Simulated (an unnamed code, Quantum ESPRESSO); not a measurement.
**ZrO2 (001), fluorite: biaxial strain and the free axis**

A thin film takes the in-plane lattice of its substrate and is free along the normal. How do the free axis and the stress follow the misfit? The strained cell has c along the film normal; unstrained it is a = 3.5804 Å, b = 3.5804 Å, c = 5.0635 Å, α = 90.00°, β = 90.00°, γ = 90.00°, with 6 atoms. The symmetry of the cell is held, so distortions that would lower it, which this phase may prefer, aren't tested.

Calculated with Quantum ESPRESSO 7.5, PBEsol, GBRV 1.5 ultrasoft potentials, cutoff 680 eV, Fermi–Dirac smearing 0.02 eV, k-mesh 8×8×6, no spin polarisation, no spin-orbit coupling.

Relaxed positions at 0 %:

```csv
atom,x,y,z
Zr,0.0000,0.0000,0.0000
Zr,0.5000,0.5000,0.5000
O,0.5000,0.0000,0.2500
O,0.5000,0.0000,0.7500
O,0.0000,0.5000,0.7500
O,0.0000,0.5000,0.2500
```

| ε∥ (%) | a (Å) | c (Å) | ε⊥ (%) | σ (GPa, tension positive) |
| --- | --- | --- | --- | --- |
| −3 | 3.4730 | 5.1284 | 1.282 | −20.53 |
| −2 | 3.5088 | 5.1055 | 0.830 | −13.23 |
| −1 | 3.5446 | 5.0838 | 0.401 | −6.39 |
| 0 | 3.5804 | 5.0635 | 0.000 | −0.01 |
| 1 | 3.6162 | 5.0446 | −0.373 | 5.96 |
| 3 | 3.6879 | 5.0104 | −1.049 | 16.66 |

**Question.** Fit both responses and give the free strain and the stress at +2 %, a row left out above.

Least squares with y = y0 + y1 ε + y2 ε² (ε in %) gives ε⊥ = 0.001 + (−0.3884) ε + (0.0129) ε² and σ = 0.00 + (6.194) ε + (−0.215) ε² GPa. The linear terms put the ratio of free to applied strain at −0.388 and the biaxial modulus at 619 GPa.

At +2 % the free strain comes out as −0.725 %. The run itself gives −0.724 %, so the estimate misses by 0.001 %, a rounding's worth.

The stress comes out as 11.53 GPa. The run itself gives 11.50 GPa, so the estimate misses by 0.03 GPa; the fitted rows themselves lie up to 0.02 GPa off the law.

For a cubic crystal strained in (001), ε⊥/ε∥ = −R with R = 2C12/C11, the modulus is C11 + C12 − 2C12²/C11 = C11(1 + R/2 − R²/2), so C11 = 554 GPa and C12 = 108 GPa.

The negative ε² term means that the crystal stiffens in compression and softens in tension.

The same fit over all rows at other levels or in other programs gives the strain ratio = −0.389 with PBEsol (unnamed code) and −0.388 with PBEsol (Quantum ESPRESSO, PseudoDojo).

Wall times in the study that this comes from, which may hold more runs than are used here (PBEsol, ZrO2), on shared hosts:

| program | run | atoms | k-mesh | cutoff | hardware | runs | wall time |
| --- | --- | --- | --- | --- | --- | --- | --- |
| unnamed code | cell relaxation | 3 | 9×9×9 | 600 eV | 4 threads of Arm Neoverse V2 | 1 | 2.4 s |
| unnamed code | cell relaxation and bands | 6 | 8×8×6 | 600 eV | 4 threads of Arm Neoverse V2 | 7 | 8.8 to 15 s each |

[Logs are printed without paths, hosts, clocks, repeated set-up lines and the standing remarks that a program may print on its own settings, such as how far it seeks lower states.]
